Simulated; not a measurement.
## The MXene Hf3C2 with F ends: bands and core levels

Wanted: the XPS lines and the band structure of the MXene Hf3C2 with F ends. Spin–orbit coupling is left out of the bands throughout.

Calculated with an electronic-structure code; DFT, LDA, plane-wave PAW, default files, scalar-relativistic.

This is a report of a sequence of runs, with most program output left out.

### 1. Starting point

The cell holds 7 atoms: 2 F, 3 Hf and 2 C. Cell: a = 3.250 Å, b = 3.250 Å, c = 22.300 Å, α = 90.0°, β = 90.0°, γ = 120.0°. It derives from Hf3C2. How the cell was made: MXene sheet; termination: F; lattice typed at the start. Regions: L1, 1 atom (1 F); L2, 1 atom (1 Hf); L3, 1 atom (1 C); in, 2 atoms (1 Hf and 1 C); rest, 2 atoms (1 Hf and 1 F). Vacuum lies along c.

### 2. Relaxation

Levels and vacuum steps follow bond lengths, so the atoms are relaxed first.

File input.yaml:

```yaml
crystal:
  lattice:
    - [3.25, 0.0, 0.0]
    - [-1.625, 2.8145825623, 0.0]
    - [0.0, 0.0, 22.3]
  atoms:
    - { symbol: F, position: [0.666666667, 0.333333333, 0.66367713] }
    - { symbol: Hf, position: [0.333333333, 0.666666667, 0.607623318] }
    - { symbol: C, position: [0.0, 0.0, 0.553811659] }
    - { symbol: Hf, position: [0.666666667, 0.333333333, 0.5] }
    - { symbol: C, position: [0.333333333, 0.666666667, 0.446188341] }
    - { symbol: Hf, position: [0.0, 0.0, 0.392376682] }
    - { symbol: F, position: [0.666666667, 0.333333333, 0.33632287] }
kpoints:
  mp_grid: { grid: [12, 12, 1] }
scf:
  occupations: { method: fermi_dirac, width: 0.05 }
  n_extra_bands: 8
hamiltonian:
  xc: lda
  pseudopotentials: { kind: paw }
output:
  forces: true
  write_potential: true
  volumetric_format: []
relax:
  f_tol: 0.03
  max_steps: 45
  cell: { fix: [c, alpha, beta] }
```

Started as:

```
$ dft run input.yaml --threads 8 --pin off --max-ram 12288MiB --backend cpu --events-out ev --progress --plain --runs-dir out
```

The job ended after 20 s (8 threads of Arm Neoverse N1, shared host; peak memory 0.93 GiB; 2.4 min of CPU time).

Step by step:

| step | energy less that of the first step (eV) | largest force component (eV/Å) | pressure (GPa) | volume (Å³) |
| --- | --- | --- | --- | --- |
| 1 | 0.0000 | 2.7212 | 1.88 | 203.99 |
| 2 | -0.4386 | 0.4486 | -0.11 | 200.94 |
| 3 | -0.4488 | 0.2234 | 0.81 | 201.08 |
| 4 | -0.4520 | 0.0371 | 0.11 | 202.46 |
| 5 | -0.4521 | 0.0087 | 0.03 | 202.48 |
| 6* | -0.4499 | 0.0085 | 0.01 | 202.48 |

Relaxation steps marked * repeat the geometry before them on a plane-wave basis chosen anew for their cell, so energy and pressure can jump there.

The run keeps the 12 symmetry operations that it works with, so distortions that break them were not tested.

| cell as run | before | after | change |
| --- | --- | --- | --- |
| a (Å) | 3.250 | 3.238 | -0.4 % |
| b (Å) | 3.250 | 3.238 | -0.4 % |

The atoms that moved most (Å, along periodic axes as changes of fractional coordinates times the final cell, across vacuum about the mean position):

| atom | dx | dy | dz | length |
| --- | --- | --- | --- | --- |
| C5 | 0.000 | 0.000 | -0.177 | 0.177 |
| C3 | 0.000 | 0.000 | 0.177 | 0.177 |
| F7 | 0.000 | 0.000 | -0.122 | 0.122 |
| F1 | 0.000 | 0.000 | 0.122 | 0.122 |
| Hf6 | 0.000 | 0.000 | -0.079 | 0.079 |
| Hf2 | 0.000 | 0.000 | 0.079 | 0.079 |

Numbers from this step:

```yaml
free_energy: -48511.8841 eV
energy_at_zero_smearing: -48511.8767 eV
smearing_term_ts: 0.01465 eV
fermi_energy: 6.123 eV
symmetry_operations: 12
pressure: 0.006778 GPa
work_function_upper_face: 3.458 eV
work_function_lower_face: 3.458 eV
```

The relaxation ends with a largest force component of 0.0085 eV/Å.

### 3. Layer-resolved bands, DOS and potential

The main run: bands along the zone's path, each state's share in the top and middle regions, the DOS and the planar potential.

File input.yaml:

```yaml
crystal:
  lattice:
    - [3.2379716194, 0.0, 0.0]
    - [-1.6189858097, 2.8041656791, 0.0]
    - [0.0, 0.0, 22.3]
  atoms:
    - { symbol: F, position: [0.6666666667, 0.3333333333, 0.6691700413] }
    - { symbol: Hf, position: [0.3333333333, 0.6666666667, 0.6111576415] }
    - { symbol: C, position: [0.0, 0.0, 0.5617420982] }
    - { symbol: Hf, position: [0.6666666667, 0.3333333333, 0.5] }
    - { symbol: C, position: [0.3333333333, 0.6666666667, 0.4382579018] }
    - { symbol: Hf, position: [0.0, 0.0, 0.3888423585] }
    - { symbol: F, position: [0.6666666667, 0.3333333333, 0.3308299587] }
kpoints:
  mp_grid: { grid: [12, 12, 1] }
scf:
  occupations: { method: fermi_dirac, width: 0.05 }
  n_extra_bands: 8
hamiltonian:
  xc: lda
  pseudopotentials: { kind: paw }
output:
  forces: true
  write_potential: true
  volumetric_format: []
  efg: { contact_densities: true }
  dos:
    projected: true
    de: 0.05
    e_range: [-30, 12]
    method: { smearing: { sigma: 0.15, scheme: gaussian } }
  eigenstates:
    kpoints:
      - [0.33333333, 0.33333333, 0.0]
      - [0.31666667, 0.31666667, 0.0]
      - [0.3, 0.3, 0.0]
      - [0.28333333, 0.28333333, 0.0]
      - [0.26666667, 0.26666667, 0.0]
      - [0.25, 0.25, 0.0]
      # [... 40 more points ...]
      - [0.36666667, 0.26666667, 0.0]
      - [0.35, 0.3, 0.0]
    e_range: [-8.0, 4.0]
    unfold:
      supercell_matrix: [[1, 0, 0], [0, 1, 0], [0, 0, 1]]
      layers:
        axis: 3
        edges: [0.151458, 0.424874, 0.424974, 0.575025, 0.575125, 0.848541]
```

Elapsed: 12 s, on 8 threads; peak memory 0.99 GiB; 84 s of CPU time.

Numbers from this step:

```yaml
zero_of_energy: Fermi level
share_of_occupied_states_in_no_projected_shell: 0.0021 of the occupied states in the window
dos_at_the_fermi_level: 1.725 states/eV/cell
```

A(k,E), total over k along the path and E. Zero: Fermi level.

Values in eV⁻¹, 12 rows by 16 columns, each cell a mean:
```
3.32 1.71 1.23 1.68 3.39 3.27 2.15 2.53 3.30 2.72 1.90 0.42 0.11 0.29 1.76 3.36
2.07 0.76 1.14 1.37 1.73 2.60 2.70 2.46 2.20 1.60 0.96 1.06 1.07 1.09 1.08 1.86
0.49 2.08 1.41 0.47 0.81 2.10 3.14 2.87 1.45 0.98 0.40 0.14 0.10 0.09 0.20 0.62
0.06 0.13 0.90 1.89 1.59 0.64 0.20 0.44 0.96 0.15 0.06 0.05 0.05 0.07 0.81 0.08
0.04 0.05 0.07 0.09 0.10 0.10 0.11 0.11 0.29 1.03 0.26 0.09 0.08 0.73 0.26 0.04
0.07 0.07 0.08 0.10 0.20 0.96 1.99 1.50 0.82 0.64 1.78 2.03 1.59 0.53 0.08 0.07
0.96 0.72 0.68 2.00 2.85 2.60 1.57 2.07 2.39 1.95 1.19 1.12 1.84 1.99 1.17 1.01
3.98 4.45 4.53 3.23 2.51 2.16 2.17 2.16 2.44 2.90 3.29 3.44 3.24 3.50 4.20 3.99
0.85 0.62 0.63 0.66 0.38 0.18 0.13 0.15 0.27 0.54 0.56 0.39 0.29 0.30 0.40 0.80
1.13 1.12 1.11 1.06 1.08 1.10 1.08 1.09 1.10 1.09 1.11 0.98 0.57 0.81 1.07 1.13
0.11 0.11 0.09 0.08 0.09 0.12 0.18 0.15 0.11 0.09 0.10 0.26 0.69 0.42 0.16 0.11
0.42 0.32 0.30 0.48 0.95 1.14 0.89 1.09 1.05 0.49 0.29 0.40 0.57 0.45 0.41 0.42
```
Columns: k along the path (Å⁻¹) from 0 to 3.06; rows upwards: E (eV) from -7.7 to 2.24.

A(k,E), top over k along the path and E. Zero: Fermi level.

Ten even steps from '0' (0.01 eV⁻¹) to '9' (1.89 eV⁻¹), each cell a mean:
```
951000265652014675533100003459
456544447866766755430000000464
410233334458886343100011123224
241000000232223432332221100002
014310000124543221000000000010
000244333321012000000000000100
000000121000000100000000000100
000000000000000011000000001000
000000000000000001100000010000
000000000000000000010000100000
000000000024442110113332000000
000000012332113211100001100000
332223444322222333322222232233
234554222223332222233333344432
222112221100000112222222222222
000000000000000000000000000000
000000111000000001000000000000
111111001222222221111100000111
000000000000000000000111110000
000000000000000000000000000000
000000000000000000000000000000
111001124443334431101112211111
```
Columns: k along the path (Å⁻¹) from 0 to 3.06; rows upwards: E (eV) from -7.7 to 2.24.

A(k,E), middle over k along the path and E. Zero: Fermi level.

Values in eV⁻¹, 12 rows by 16 columns, each cell a mean:
```
0.73 0.37 0.32 0.43 0.85 0.76 0.45 0.55 0.71 0.73 0.53 0.10 0.03 0.07 0.44 0.77
0.76 0.19 0.28 0.36 0.46 0.72 0.52 0.52 0.82 0.57 0.29 0.40 0.45 0.42 0.32 0.64
0.19 0.86 0.61 0.21 0.37 1.03 1.66 1.45 0.50 0.23 0.11 0.05 0.04 0.03 0.08 0.25
0.02 0.05 0.40 0.87 0.74 0.30 0.09 0.21 0.49 0.07 0.03 0.02 0.02 0.03 0.38 0.03
0.02 0.02 0.03 0.04 0.05 0.05 0.05 0.05 0.15 0.56 0.14 0.05 0.05 0.39 0.13 0.02
0.04 0.04 0.04 0.06 0.11 0.49 0.95 0.74 0.44 0.37 1.06 1.23 0.98 0.30 0.05 0.04
0.51 0.40 0.37 1.12 1.55 1.31 0.76 1.02 1.23 1.03 0.63 0.60 1.03 1.18 0.63 0.54
2.55 2.82 2.83 2.02 1.58 1.40 1.42 1.40 1.55 1.82 2.00 2.07 1.96 2.15 2.72 2.58
0.64 0.44 0.42 0.41 0.22 0.09 0.06 0.07 0.15 0.32 0.34 0.22 0.16 0.18 0.27 0.60
0.74 0.71 0.65 0.54 0.46 0.42 0.39 0.40 0.44 0.52 0.61 0.58 0.34 0.50 0.68 0.74
0.05 0.05 0.04 0.03 0.03 0.03 0.05 0.04 0.03 0.03 0.04 0.13 0.40 0.24 0.09 0.06
0.02 0.02 0.02 0.04 0.09 0.11 0.07 0.10 0.11 0.04 0.02 0.02 0.04 0.03 0.02 0.02
```
Columns: k along the path (Å⁻¹) from 0 to 3.06; rows upwards: E (eV) from -7.7 to 2.24.

Peaks of A(k,E) at the labelled points: for each region the eleven nearest the zero at most, each over 6 % of that point's highest, less those above the energy where the solved bands run out; weight and spread sum the levels within three half widths or 0.3 eV, so near peaks share levels. Peaks of the spectral function, the first 40 of 72 rows:

| point | weight on | E (eV) | A (1/eV) | weight near the peak | rms spread of levels (eV) |
| --- | --- | --- | --- | --- | --- |
| K | total | -5.72 | 3.99 | 1 | 0 |
| K | total | -4.38 | 8.261 | 3 | 0.135 |
| K | total | -4.08 | 4.74 | 3 | 0.135 |
| K | total | -3.6 | 8.123 | 2 | 0 |
| K | total | 0.98 | 8.038 | 2 | 0 |
| K | total | 1.48 | 4.383 | 1 | 0 |
| K | total | 2.08 | 12 | 3 | 0.005 |
| K | top | -5.72 | 0.671 | 0.167 | 0 |
| K | top | -4.38 | 0.868 | 0.413 | 0.143 |
| K | top | -4.08 | 0.958 | 0.413 | 0.143 |
| K | top | -3.6 | 1.918 | 0.475 | 0 |
| K | top | 0.98 | 2.56 | 0.636 | 0 |
| K | top | 1.48 | 1.38 | 0.31 | 0 |
| K | top | 2.08 | 4.981 | 1.248 | 0.005 |
| K | middle | -5.72 | 2.643 | 0.664 | 0 |
| K | middle | -4.38 | 6.517 | 2.17 | 0.126 |
| K | middle | -4.08 | 2.818 | 2.17 | 0.126 |
| K | middle | -3.6 | 4.281 | 1.048 | 0 |
| K | middle | 0.98 | 2.912 | 0.727 | 0 |
| K | middle | 1.48 | 1.62 | 0.38 | 0 |
| K | middle | 2.08 | 2.034 | 0.502 | 0.005 |
| Γ | total | -5.86 | 4.025 | 1 | 0 |
| Γ | total | -3.8 | 8.092 | 2 | 0 |
| Γ | total | -3.26 | 4.258 | 1 | 0 |
| Γ | total | -2.54 | 8.003 | 2 | 0 |
| Γ | total | 0.16 | 8.263 | 2 | 0 |
| Γ | total | 0.48 | 4.605 | 1 | 0 |
| Γ | total | 0.98 | 4.736 | 2 | 0.115 |
| Γ | total | 1.2 | 4.899 | 2 | 0.115 |
| Γ | total | 1.56 | 8.271 | 2 | 0 |
| Γ | top | -5.86 | 1.28 | 0.318 | 0 |
| Γ | top | -3.8 | 1.354 | 0.33 | 0 |
| Γ | top | -3.26 | 1.145 | 0.273 | 0 |
| Γ | top | -2.54 | 2.106 | 0.526 | 0 |
| Γ | top | 0.16 | 2.008 | 0.485 | 0 |
| Γ | top | 0.48 | 0.941 | 0.189 | 0 |
| Γ | top | 0.98 | 1.966 | 0.861 | 0.115 |
| Γ | top | 1.2 | 2.098 | 0.861 | 0.115 |
| Γ | top | 1.56 | 3.327 | 0.806 | 0 |
| Γ | middle | -5.86 | 1.461 | 0.364 | 0 |

The DOS has structure finer than the step of the table below, so its rows give means over 2 eV, whole bins alone (the curve runs from -30.0 to 2.42 eV). Peaks (eV: height): total -25.8: 13.6, -12.7: 93.8, -11.6: 46.0, -8.0: 21.7; Hf 4f -12.7: 93.1, -11.6: 45.0; F 2p -8.0: 18.8; Hf 5d -8.0: 1.69, -3.7: 4.05, 1.1: 3.22, 1.6: 3.07; C 2p -5.7: 1.38, -4.3: 3.45, -3.7: 5.10.

* holds the states left over by the projection beside any projected weight of its own. The DOS by E, zero at the Fermi level; means over each step; 7 of 9 lines; values in states/eV/cell:

| E (eV) | total | Hf 4f | F 2p | Hf 5d | C 2p | C 2s | Hf 6s |
| --- | --- | --- | --- | --- | --- | --- | --- |
| -28 | 0 | 0 | 0 | 0 | 0 | 0 | 0 |
| -26 | 2.00 | 0.00121 | 0.00227 | 0.104 | 9.8e-4 | 6.6e-5 | 0.0549 |
| -24 | 0 | 0 | 0 | 0 | 0 | 0 | 0 |
| -22 | 0 | 0 | 0 | 0 | 0 | 0 | 0 |
| -20 | 0 | 0 | 0 | 0 | 0 | 0 | 0 |
| -18 | 0 | 0 | 0 | 0 | 0 | 0 | 0 |
| -16 | 0 | 0 | 0 | 0 | 0 | 0 | 0 |
| -14 | 0.175 | 0.157 | 2.3e-4 | 9.7e-4 | 2.9e-4 | 0.00853 | 0.00714 |
| -12 | 21.6 | 20.6 | 0.0491 | 0.202 | 0.0346 | 0.442 | 0.205 |
| -10 | 1.25 | 0.131 | 0.0756 | 0.337 | 0.0138 | 0.555 | 0.0963 |
| -8 | 5.96 | 0.0291 | 5.02 | 0.534 | 0.0927 | 0.104 | 0.0965 |
| -6 | 1.000 | 0.00580 | 0.126 | 0.322 | 0.416 | 0.0245 | 0.0847 |
| -4 | 4.62 | 0.0171 | 0.194 | 1.75 | 2.40 | 0.0233 | 0.0912 |
| -2 | 0.858 | 0.00392 | 0.0367 | 0.511 | 0.289 | 0.00135 | 0.00191 |
| 0 | 1.46 | 0.00320 | 0.0610 | 1.12 | 0.178 | 0.00761 | 0.0508 |

This run's widths, added to any smearing of the DOS itself: Gaussian 0.6 eV, Lorentzian 0.05 eV plus 0.05 an eV of depth. Table of intensity by binding energy, zero at the Fermi level; values in % of the maximum within 13 eV:

| binding energy (eV) | 21.2 eV | 60 eV | 150 eV | 1486.7 eV | 9251.7 eV |
| --- | --- | --- | --- | --- | --- |
| 0 | 9.49 | 1.77 | 0.400 | 0.535 | 3.88 |
| 2 | 12.4 | 2.35 | 0.591 | 0.609 | 3.93 |
| 4 | 90.7 | 15.4 | 3.14 | 2.30 | 19.5 |
| 6 | 20.1 | 7.40 | 2.36 | 1.04 | 5.50 |
| 8 | 73.1 | 98.8 | 29.4 | 2.58 | 8.96 |
| 10 | 7.29 | 6.92 | 6.70 | 5.73 | 8.87 |
| 12 | - | 14.7 | 59.6 | 64.8 | 67.6 |
| 14 | - | 2.98 | 11.0 | 11.0 | 11.2 |
| 16 | - | 0.661 | 1.84 | 1.80 | 1.95 |
| 18 | - | 0.367 | 0.796 | 0.741 | 0.910 |
| 20 | - | 0.311 | 0.517 | 0.424 | 0.682 |
| 22 | - | 0.430 | 0.527 | 0.322 | 0.876 |
| 24 | - | 1.40 | 1.34 | 0.498 | 2.76 |
| 26 | - | 8.48 | 7.63 | 2.25 | 16.7 |
| 28 | - | 0.947 | 0.894 | 0.319 | 1.88 |

Maxima picked by a test of local sharpness, so broad peaks and shoulders can be missing; peaks within 0.45 eV of a curve's cut are left out. Valence peaks, by row:

| photon energy (eV) | binding energy (eV) | height (% of the maximum within 13 eV) | main shell | its share (%) |
| --- | --- | --- | --- | --- |
| 21.2 | 8.05 | 74.13 | F 2p | 79.8 |
| 21.2 | 5.7 | 25.44 | C 2p | 47.43 |
| 21.2 | 3.75 | 100 | C 2p | 53.9 |
| 21.2 | 0.9 | 16.28 | Hf 5d | 80.64 |
| 60 | 25.8 | 8.968 | F 2s | 96.33 |
| 60 | 12.65 | 24.21 | Hf 4f | 92.15 |
| 60 | 8.05 | 100 | F 2p | 97.07 |
| 60 | 5.75 | 8.061 | F 2p | 62.19 |
| 60 | 3.8 | 16.23 | C 2p | 41.05 |
| 150 | 25.8 | 8.064 | F 2s | 98.02 |
| 150 | 12.7 | 100 | Hf 4f | 99.31 |
| 150 | 8.05 | 29.75 | F 2p | 93.4 |
| 1487 | 12.65 | 100 | Hf 4f | 99.83 |
| 9252 | 25.8 | 17.68 | F 2s | 91.9 |
| 9252 | 12.65 | 100 | Hf 4f | 97.77 |
| 9252 | 11.75 | 67.5 | Hf 4f | 93.03 |
| 9252 | 8.15 | 9.327 | Hf 5d | 56.72 |
| 9252 | 5.7 | 6.872 | Hf 5d | 65.57 |
| 9252 | 3.75 | 21.47 | Hf 5d | 90.36 |
| 9252 | 0.85 | 6.202 | Hf 5d | 94.56 |

From the Fermi level. Table of planar mean, electrostatic potential by z:

| z (Å) | planar mean, electrostatic potential (eV) |
| --- | --- |
| 0 | 3.46 |
| 1 | 3.46 |
| 2 | 3.46 |
| 3 | 3.46 |
| 4 | 3.46 |
| 5 | 3.45 |
| 6 | 3.36 |
| 7 | -2.49 |
| 8 | -9.46 |
| 9 | -13.0 |
| 10 | -8.21 |
| 11 | -12.9 |
| 12 | -6.63 |
| 13 | -11.3 |
| 14 | -12.7 |
| 15 | -6.27 |
| 16 | 3.14 |
| 17 | 3.45 |
| 18 | 3.46 |
| 19 | 3.46 |
| 20 | 3.46 |
| 21 | 3.46 |
| 22 | 3.46 |

The intensity has structure finer than the step of the table below, so its rows give means over 2 eV, whole bins alone (the curve runs from -30.0 to 1.43 eV). Peaks (eV: height): F K -8.1: 100.0; F K, E along x -8.2: 96.9; F K, E along y -8.2: 96.9; F K, E along z -8.0: 107; Hf L-beta5 -3.7: 100.0.

Shapes are the site's partial DOS without matrix elements, which overweights lines from ligand s bands. The intensity by emission energy less the core level's binding energy, zero at the Fermi level; means over each step; 7 of 9 lines; values in % of the unpolarised maximum:

| emission energy less the core level's binding energy (eV) | F K | F K, E along x | F K, E along y | F K, E along z | Hf L-beta5 | C K | C K, E along x |
| --- | --- | --- | --- | --- | --- | --- | --- |
| -28 | 0.0537 | 0.0498 | 0.0498 | 0.0616 | 4.15 | 0.0238 | 0.0231 |
| -26 | 0.0836 | 0.0622 | 0.0622 | 0.127 | 5.53 | 0.0412 | 0.0345 |
| -24 | 0.0843 | 0.0785 | 0.0785 | 0.0958 | 5.43 | 0.0328 | 0.0311 |
| -22 | 0.103 | 0.103 | 0.103 | 0.102 | 5.15 | 0.0358 | 0.0356 |
| -20 | 0.140 | 0.142 | 0.142 | 0.136 | 5.83 | 0.0458 | 0.0458 |
| -18 | 0.205 | 0.209 | 0.209 | 0.196 | 7.63 | 0.0628 | 0.0631 |
| -16 | 0.332 | 0.340 | 0.340 | 0.315 | 11.3 | 0.0971 | 0.0977 |
| -14 | 0.719 | 0.744 | 0.744 | 0.668 | 18.8 | 0.299 | 0.303 |
| -12 | 2.14 | 2.21 | 2.21 | 2.00 | 32.2 | 1.02 | 1.06 |
| -10 | 11.7 | 13.4 | 13.4 | 8.27 | 45.8 | 1.09 | 1.05 |
| -8 | 68.3 | 67.8 | 67.8 | 69.4 | 57.4 | 3.29 | 3.00 |
| -6 | 8.39 | 7.43 | 7.43 | 10.3 | 75.1 | 14.5 | 14.9 |
| -4 | 4.30 | 3.61 | 3.61 | 5.69 | 96.9 | 68.4 | 66.3 |
| -2 | 1.42 | 1.35 | 1.35 | 1.56 | 84.2 | 14.5 | 16.7 |
| 0 | 0.722 | 0.640 | 0.640 | 0.834 | 54.1 | 2.45 | 3.00 |

Recipe: projected DOS times atomic cross section and asymmetry factor (linear light, 0° from the polarisation), occupied states only, Fermi edge at 300 K, a Lorentzian width of 0.05 eV growing by 0.05 eV per eV of binding energy, and a resolution of 0.6 eV. Each atom is damped by exp[−depth/(λ cos θ)], θ = 60° from the normal, λ from the universal curve. Curves are cut 10 eV under the photon energy, above any shell that the free atom's threshold puts out of reach, or at the lower edge of the window: 10.8 eV at 21.2 eV, 30 eV at 60 eV, 30 eV at 150 eV, 30 eV at 1486.7 eV and 30 eV at 9251.7 eV. A star in tables and legends marks shells that hold the states left over by the projection (0.2 % of the filled ones), a stand-in for orbitals that the files don't project on. Matrix elements of the solid and inelastic losses aren't modelled, nor non-dipole terms, which matter above 3 keV.

Share of each shell in the spectrum's area (%), by photon energy:

| shell | 21.2 eV | 60 eV | 150 eV | 1486.7 eV | 9251.7 eV |
| --- | --- | --- | --- | --- | --- |
| F 2s | 0.0 | 7.8 | 6.9 | 2.3 | 11.6 |
| F 2p | 28.9 | 61.3 | 16.9 | 0.3 | 0.2 |
| Hf 6s | 0.0 | 0.0 | 0.0 | 0.1 | 4.0 |
| Hf 5d | 38.2 | 7.1 | 0.4 | 2.9 | 19.1 |
| Hf 4f | 0.0 | 16.2 | 73.5 | 94.0 | 63.1 |
| C 2s | 1.2 | 2.4 | 1.4 | 0.3 | 1.2 |
| C 2p | 31.4 | 5.0 | 0.9 | 0.0 | 0.0 |

(Part 1 of 2 ends here.)

[Logs are printed without paths, hosts, clocks, repeated set-up lines and the standing remarks that a program may print on its own settings, such as how far it seeks lower states.]

[Hosts, paths, dates, database ids (printed as entryN), source tags and the programs' standing remarks are cut or masked in the printed files.]

[Maps of the electrostatic potential energy from the program leave out the sawtooth potential of an applied field or a dipole correction, so their vacuum need not be flat; work functions include it.]
